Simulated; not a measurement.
## Ru(0001) film of 4 layers: electron–phonon coupling and resistivity

Aim: how strongly do electrons couple to phonons in Ru(0001) film of 4 layers, and what resistivity does that give?

Program: an electronic-structure code. Level of theory: DFT PBEsol, scalar-relativistic, plane waves, PAW; PAW set soft_1. Results are calculated unless marked as measured.

This is a report of a sequence of runs, with most program output left out.

**1. The starting structure**

The cell holds 4 atoms: 4 Ru. Cell: a = 2.673 Å, b = 2.673 Å, c = 17.547 Å, α = 90.0°, β = 90.0°, γ = 120.0°. It derives from Ru. Vacuum lies along c.

**2. Rough relaxation**

Large forces or a large pressure at the start call for a first relaxation with loose thresholds.

The input, input.yaml:

```yaml
crystal:
  lattice:
    - [2.67272, 0.0, 0.0]
    - [-1.33636, 2.31465, 0.0]
    - [0.0, 0.0, 17.54681]
  atoms:
    - { symbol: Ru, position: [0.33333333, 0.66666667, 0.31344731] }
    - { symbol: Ru, position: [0.66666667, 0.33333333, 0.43781577] }
    - { symbol: Ru, position: [0.33333333, 0.66666667, 0.56218423] }
    - { symbol: Ru, position: [0.66666667, 0.33333333, 0.68655269] }
  periodic: [true, true, false]
kpoints:
  mp_grid: { grid: [9, 9, 1] }
hamiltonian:
  xc: pbesol
  pseudopotentials: { kind: paw, paw: { folder: soft_1 }, xc_functional: pbe }
scf:
  occupations: { method: gaussian, width: 0.1 }
output:
  forces: true
  stress: true
  eigenvalues: true
relax:
  adjacent_minimum: "off"
  f_tol: 0.05
  max_steps: 80
  cell: { stress_2d_tol: 0.02 }
```

Run with:

```console
dft run input.yaml --threads 4 --pin off --max-ram 20480MiB --backend cpu --events-out ev --progress --plain --runs-dir out
```

Wall time 14 s (4 threads of Arm Neoverse V1, shared host); peak memory 0.57 GiB; 52 s of CPU time.

Relaxation path:

```
step  energy less that of the first step (eV)  largest force component (eV/Å)  volume (Å³)
   1                                   0.0000                          1.1492       228.24
   2                                  -0.0942                          0.9133       222.45
   3                                  -0.1697                          0.1494       225.06
   4                                  -0.1716                          0.0129       224.99
   5                                  -0.1717                          0.0013       224.95
  6*                                  -0.1705                          0.0013       224.95
```

Relaxation steps marked * repeat the geometry before them on a plane-wave basis chosen anew for their cell, so energy and pressure can jump there.

Forces are held to the 12 operations that the run works with; a distortion that breaks them can't arise in this run.

```
cell as run  before  after  change
      a (Å)   2.673  2.653  -0.7 %
      b (Å)   2.673  2.653  -0.7 %
```

The atoms that moved most (Å, along periodic axes as changes of fractional coordinates times the final cell, across vacuum about the mean position):

```
atom     dx     dy      dz  length
 Ru1  0.000  0.000   0.122   0.122
 Ru4  0.000  0.000  -0.122   0.122
 Ru3  0.000  0.000  -0.028   0.028
 Ru2  0.000  0.000   0.028   0.028
```

Numbers from this step:

- metallic on mesh: yes
- gap on the k-mesh: 0 eV

The relaxation ends with a largest force component of 0.0013 eV/Å.

**3. Relaxation**

Lattice constant and positions set the bands and the force constants, so the cell is relaxed first.

The input, input.yaml:

```yaml
crystal:
  lattice:
    - [2.6533747669, 0.0, 0.0]
    - [-1.3266873834, 2.2978899539, 0.0]
    - [0.0, 0.0, 36.8936184257]
  atoms:
    - { symbol: Ru, position: [0.3333333333, 0.6666666667, 0.152395785] }
    - { symbol: Ru, position: [0.6666666667, 0.3333333333, 0.2089888924] }
    - { symbol: Ru, position: [0.3333333333, 0.6666666667, 0.2666166662] }
    - { symbol: Ru, position: [0.6666666667, 0.3333333333, 0.3232097736] }
  periodic: [true, true, false]
kpoints:
  mp_grid: { grid: [12, 12, 1] }
hamiltonian:
  xc: pbesol
  pseudopotentials: { kind: paw, paw: { folder: soft_1 }, xc_functional: pbe }
scf:
  occupations: { method: gaussian, width: 0.1 }
output:
  forces: true
  stress: true
  eigenvalues: true
  write_density: true
  write_potential: true
  elf: true
  volumetric_format: npy
relax:
  adjacent_minimum: "off"
  f_tol: 0.005
  max_steps: 80
  cell: { stress_2d_tol: 0.02 }
```

Wall time 15 s (4 threads); peak memory 0.62 GiB.

Step by step:

```
step  energy less that of the first step (eV)  largest force component (eV/Å)  volume (Å³)
   1                                   0.0000                          0.2111       224.95
   2                                  -0.0018                          0.0261       225.17
   3                                  -0.0018                          0.0027       225.16
   4                                  -0.0019                          0.0026       225.16
```

The log counts 1 steps on a newly chosen plane-wave basis, not all of them marked here; energy and pressure can jump at such steps.

```
cell as run  before  after  change
      a (Å)   2.653  2.655  +0.0 %
      b (Å)   2.653  2.655  +0.0 %
```

Final coordinates:

```xyz
4
Lattice="2.6546 0.0000 0.0000 -1.3273 2.2990 0.0000 0.0000 0.0000 36.8936" Properties=species:S:1:pos:R:3
Ru    0.0000    1.5326    5.6251
Ru    1.3273    0.7663    7.7026
Ru    0.0000    1.5326    9.8442
Ru    1.3273    0.7663   11.9217
```

Valence density in the ca plane at fractional y = 0.333, with atoms of Ru within 0.2 Å of it. It is the smooth field of the valence electrons, not physical close to the nuclei.

Ten steps, logarithmic in the rise over the least value, from '0' (0 e/Å³) to '9' (11 e/Å³), each cell a mean:
```
00000000001234333577643334334677631000000000
00000000001223334799853333335899741000000000
00000000001223334799963333335899841000000000
00000000001233334689853333335799741000000000
00000000001244433467643344333566521000000000
00000000001356543344333456433344321000000000
00000000001356543333323466533333211000000000
00000000001345533344433455433344321000000000
```
Columns run along c (16.0 Å, from fractional 0.02 to 0.46 of the cell), rows up along a (2.7 Å). Atoms in or near the plane, at fractional coordinates: Ru at (0.21, 0.67), Ru at (0.32, 0.67).

ELF in the ca plane at fractional y = 0.333, with atoms of Ru within 0.2 Å of it. It is the smooth field of the valence electrons, not physical close to the nuclei.

Ten even steps from '0' (0.00) to '9' (0.61), each cell a mean:
```
00000001234444444589744444455788732110000000
00000001345554444799964544455899941110000000
00000001345655554898974544545888951100000000
00000001345554444799964444455899942110000000
00000001233445444578644444444677632210000000
00000001223466544444444466544445443321000000
00000001222467644444443467534445554321000000
00000001223456544445444456444455433321000000
```
Columns run along c (16.0 Å, from fractional 0.02 to 0.46 of the cell), rows up along a (2.7 Å). Atoms in or near the plane, at fractional coordinates: Ru at (0.21, 0.67), Ru at (0.32, 0.67).

Electrostatic potential energy in the ca plane at fractional y = 0.333, with atoms of Ru within 0.2 Å of it. With pseudopotentials it is smooth inside the atoms' cores, unlike the true potential.

Ten even steps from '0' (-88 eV) to '9' (0 eV), each cell a mean:
```
99999999999988898632479988898533589999999999
99999999999999998400168999997200279999999999
99999999999999998300058999996100179999999999
99999999999999998400169999997300379999999999
99999999999987889754589887898644799999999999
99999999999876689988899866789888899999999999
99999999999865689998999755689999999999999999
99999999999876789887899866789877899999999999
```
Columns run along c (16.0 Å, from fractional 0.02 to 0.46 of the cell; values clipped at the 3rd and 97th percentile), rows up along a (2.7 Å). Atoms in or near the plane, at fractional coordinates: Ru at (0.21, 0.67), Ru at (0.32, 0.67).

The relaxation ends with a largest force component of 0.0026 eV/Å.

**4. Relaxing tightly for phonons**

Phonons are second derivatives about the minimum, so the remaining forces must be small: the thresholds are tightened.

input.yaml, the sections that differ from step 3:

```yaml
crystal:
  lattice:
    - [2.6546132699, 0.0, 0.0]
    - [-1.3273066349, 2.2989625289, 0.0]
    - [0.0, 0.0, 36.8936184257]
  atoms:
    - { symbol: Ru, position: [0.3333333333, 0.6666666667, 0.1524687031] }
    - { symbol: Ru, position: [0.6666666667, 0.3333333333, 0.2087795611] }
    - { symbol: Ru, position: [0.3333333333, 0.6666666667, 0.2668259975] }
    - { symbol: Ru, position: [0.6666666667, 0.3333333333, 0.3231368555] }
  periodic: [true, true, false]
scf:
  occupations: { method: methfessel_paxton, width: 0.2 }
relax:
  adjacent_minimum: "off"
  f_tol: 0.001
  max_steps: 60
  cell: { stress_2d_tol: 0.002 }
# kpoints, hamiltonian, output: as in step 3
```

Wall time 16 s (4 threads); peak memory 0.62 GiB.

Little changed from the start: no atom moved by 0.005 Å and no cell edge by 0.1 %.

ELF in the ca plane at fractional y = 0.333, with atoms of Ru within 0.2 Å of it. It is the smooth field of the valence electrons, not physical close to the nuclei.

Ten even steps from '0' (0.00) to '9' (0.60), each cell a mean:
```
00000001234444444589744444455788732110000000
00000001345554444799964544455899941110000000
00000001345655554898974544545888951100000000
00000001345554444799964444455899942110000000
00000001233445444578644444444677632210000000
00000001223466544444444466544445443321000000
00000001222467644444443467534445554321000000
00000001223456544445444456444455433321000000
```
Columns run along c (16.0 Å, from fractional 0.02 to 0.46 of the cell), rows up along a (2.7 Å). Atoms in or near the plane, at fractional coordinates: Ru at (0.21, 0.67), Ru at (0.32, 0.67).

Valence density in the ca plane at fractional y = 0.333, with atoms of Ru within 0.2 Å of it. It is the smooth field of the valence electrons, not physical close to the nuclei.

Ten steps, logarithmic in the rise over the least value, from '0' (0 e/Å³) to '9' (11 e/Å³), each cell a mean:
```
00000000001234333577643334334677631000000000
00000000001223334799853333335899741000000000
00000000001223334799963333335899841000000000
00000000001233334689853333335799741000000000
00000000001244433467643344333566521000000000
00000000001356543344333456433344321000000000
00000000001356543333323466533333211000000000
00000000001345533344433455433344321000000000
```
Columns run along c (16.0 Å, from fractional 0.02 to 0.46 of the cell), rows up along a (2.7 Å). Atoms in or near the plane, at fractional coordinates: Ru at (0.21, 0.67), Ru at (0.32, 0.67).

Electrostatic potential energy in the ca plane at fractional y = 0.333, with atoms of Ru within 0.2 Å of it. With pseudopotentials it is smooth inside the atoms' cores, unlike the true potential.

Ten even steps from '0' (-88 eV) to '9' (0 eV), each cell a mean:
```
99999999999988898632479988898533589999999999
99999999999999998400168999997200279999999999
99999999999999998300058999996100179999999999
99999999999999998400169999997300379999999999
99999999999987889754589887898644799999999999
99999999999876689988899866789888899999999999
99999999999865689998999755689999999999999999
99999999999876789887899866789877899999999999
```
Columns run along c (16.0 Å, from fractional 0.02 to 0.46 of the cell; values clipped at the 3rd and 97th percentile), rows up along a (2.7 Å). Atoms in or near the plane, at fractional coordinates: Ru at (0.21, 0.67), Ru at (0.32, 0.67).

**5. Phonons: q 2×2×1, k 8×8×1**

Couplings are defined for a stable lattice alone, so phonons come first.

The input, input.yaml:

```yaml
crystal:
  lattice:
    - [2.6543364707, 0.0, 0.0]
    - [-1.3271682353, 2.2987228138, 0.0]
    - [0.0, 0.0, 36.8936184257]
  atoms:
    - { symbol: Ru, position: [0.3333333333, 0.6666666667, 0.1524568267] }
    - { symbol: Ru, position: [0.6666666667, 0.3333333333, 0.2087845117] }
    - { symbol: Ru, position: [0.3333333333, 0.6666666667, 0.2668210469] }
    - { symbol: Ru, position: [0.6666666667, 0.3333333333, 0.3231487319] }
  periodic: [true, true, false]
kpoints:
  mp_grid: { grid: [8, 8, 1] }
hamiltonian:
  xc: pbesol
  pseudopotentials: { kind: paw, paw: { folder: soft_1 }, xc_functional: pbe }
scf:
  occupations: { method: methfessel_paxton, width: 0.2 }
output:
  eigenvalues: true
phonons:
  method: dfpt
  qmesh: [2, 2, 1]
  temperatures: { t_max: 1000, t_step: 50 }
  qpath:
    path:
      - [0.0, 0.0, 0.0]
      - [0.5, 0.0, 0.0]
      - [0.33333333, 0.33333333, 0.0]
      - [0.0, 0.0, 0.0]
    npoints: 10
```

It took 2.5 min on 4 threads; peak memory 1.1 GiB.

This step gave:

* zero point energy: 0.1223 eV/cell
* share of imaginary modes in the plain interpolation between solved wavevectors: 0
* highest frequency, solved or plainly interpolated: 272.3 cm⁻¹

Solved on the 2×2×1 mesh alone; all other wavevectors are interpolated. Phonon branches along the path, in cm⁻¹:

```
  point  branch 1  branch 2  branch 3  branch 4  branch 9  branch 10  branch 11  branch 12
      Γ         0         0         0        75       192        192        238        268
halfway        83        87        99       102       201        208        240        252
      M        97       112       117       136       194        211        252        272
halfway       100       118       121       137       201        225        251        267
      K       104       125       125       138       211        239        255        255
halfway        86        97       107       110       207        214        235        254
      Γ         0         0         0        75       192        192        238        268
```

Among the solved wavevectors the lowest mode, translations apart, is 74.9 cm⁻¹, so these are real on this k mesh.

**6. Resistivity: q 2×2×1, k 8×8×1, scattering 12×12×1**

The cheapest meshes give a first estimate and the cost of a run.

Changes to input.yaml since step 5:

```diff
@@ -31 +31,5 @@
     npoints: 10
+  electrical_resistivity:
+    mesh: [12, 12, 1]
+    temperatures: [20.0, 50.0, 77.0, 100.0, 150.0, 200.0, 300.0, 400.0, 600.0, 800.0]
+  electron_occupations: "off"
```

Elapsed: 3.1 min, on 4 threads; peak memory 2.1 GiB; 12 min of CPU time.

This step gave:

| Property | Result |
| --- | --- |
| cell height | 36.89 Å |
| sheet resistance 300K | 141 Ω/square, mean in the plane |
| resistivity at 300 K | 52.04 μΩ cm, mean of the axes, of the whole cell with its vacuum |
| coupling constant λ | 1.1 |
| density of states at the Fermi level | 2.807 states/eV a spin and cell |
| log mean phonon energy ħω_log | 15.25 meV |
| transport coupling constant λ_tr | 1.081, 1.081, 0 (xx, yy, zz) |
| Drude plasma energy | 4.175, 4.175, 0 eV (xx, yy, zz), of the whole cell with its vacuum |
| second-moment phonon energy ħω₂ | 17.79 meV, from the broadened α²F curve |

Some points of the scattering mesh along the symmetry lines, up to three branches each (those of largest λ), at most 39 rows; the frequencies are those of the scattering step, which can differ from the solved and plainly interpolated ones; single rows converge slowly. Mode couplings:

```
    q1      q2  q3  branch  ħω (meV)     λ_q  half width (meV)
0.1667       0   0       2       8.7    1.15             0.764
0.1667       0   0       3      9.09    1.36             0.994
0.1667       0   0       5     10.98   0.381             0.405
0.4167       0   0       1     11.91   0.369             0.462
0.4167       0   0       4     16.42   0.177             0.422
0.4167       0   0       5     17.58   0.118             0.321
0.4167  0.1667   0       1     12.42   0.186             0.253
0.4167  0.1667   0       3     15.04  0.0796             0.159
0.4167  0.1667   0       4     17.03     0.1             0.256
0.1667  0.1667   0       2     12.08   0.898              1.16
0.1667  0.1667   0       4     13.66   0.463             0.763
0.1667  0.1667   0       9     25.71    0.16              0.93
```

By its own test the run is not converged in the mesh. λ = 1.1 and 141 Ω per square at 300 K. The run's own test puts 25 % between its two finest meshes on the component of the resistivity at 300 K that moves most, so it is not converged. By the run's own test λ moves by 68 % between its two finest scattering meshes.

**7. Coupling and resistivity: q 3×3×1, k 9×9×1, scattering 18×18×1**

The next rung changes the q mesh, which sets the reach of the force constants and couplings; the k mesh of the density and its response; the scattering mesh, which samples the Fermi surface; the phonon self-energy between the q points, now taken in.

Changes to input.yaml since step 6:

```diff
@@ -12,3 +12,3 @@
 kpoints:
-  mp_grid: { grid: [8, 8, 1] }
+  mp_grid: { grid: [9, 9, 1] }
 hamiltonian:
@@ -22,3 +22,3 @@
   method: dfpt
-  qmesh: [2, 2, 1]
+  qmesh: [3, 3, 1]
   temperatures: { t_max: 1000, t_step: 50 }
@@ -32,4 +32,3 @@
   electrical_resistivity:
-    mesh: [12, 12, 1]
+    mesh: [18, 18, 1]
     temperatures: [20.0, 50.0, 77.0, 100.0, 150.0, 200.0, 300.0, 400.0, 600.0, 800.0]
-  electron_occupations: "off"
```

Elapsed: 7.3 min, on 4 threads; peak memory 2.8 GiB; 28 min of CPU time.

This step gave:

- zero point energy: 0.1443 eV/cell
- highest frequency, solved or plainly interpolated: 296.1 cm⁻¹
- sheet resistance 300K: 89.22 Ω/square, mean in the plane
- resistivity at 300 K: 32.92 μΩ cm, mean of the axes, of the whole cell with its vacuum
- coupling constant λ: 0.53
- density of states at the Fermi level: 2.397 states/eV a spin and cell
- log mean phonon energy ħω_log: 21.54 meV
- transport coupling constant λ_tr: 0.5846, 0.5846, 0 (xx, yy, zz)
- Drude plasma energy: 4.178, 4.178, 0 eV (xx, yy, zz), of the whole cell with its vacuum
- second-moment phonon energy ħω₂: 23.14 meV, from the broadened α²F curve

Of the whole cell with its vacuum, so only the sheet resistance is a property of the layer; the means are those of the plane. Resistivity, by row:

```
T (K)  ρ_xx (μΩ cm)      ρ_yy  ρ_zz  ρ by Ziman's lowest order, mean  ρ by relaxation times, mean  within 2 % of the coarser mesh
   20      0.005592  0.005592     -                          0.01173                      0.01236                              no
   50        0.6756    0.6756     -                            1.173                       0.7312                              no
   77         3.124     3.124     -                            4.312                        3.216                              no
  100         6.149     6.149     -                            7.646                        6.221                              no
  150         13.33     13.33     -                            15.15                        13.31                              no
  200          20.2      20.2     -                            22.43                        20.08                              no
  300         32.92     32.92     -                            36.35                        32.65                              no
  400         44.97     44.97     -                            49.83                        44.56                              no
  600         68.31     68.31     -                            76.07                         67.6                              no
  800         91.28     91.28     -                            101.7                        90.17                              no
```

By its own test the run is not converged in the mesh. λ = 0.53 and 89.2 Ω per square at 300 K, against 1.1 and 141 in the run with q 2×2×1, k 8×8×1, scattering 12×12×1 (-51.8 % and -36.7 %). By the run's own test λ moves by 11 % between its two finest scattering meshes.

(Part 1 of 2 ends here.)

[Logs are printed without paths, hosts, clocks, repeated set-up lines and the standing remarks that a program may print on its own settings, such as how far it seeks lower states.]

[Hosts, paths, dates, database ids (printed as entryN), source tags and the programs' standing remarks are cut or masked in the printed files.]
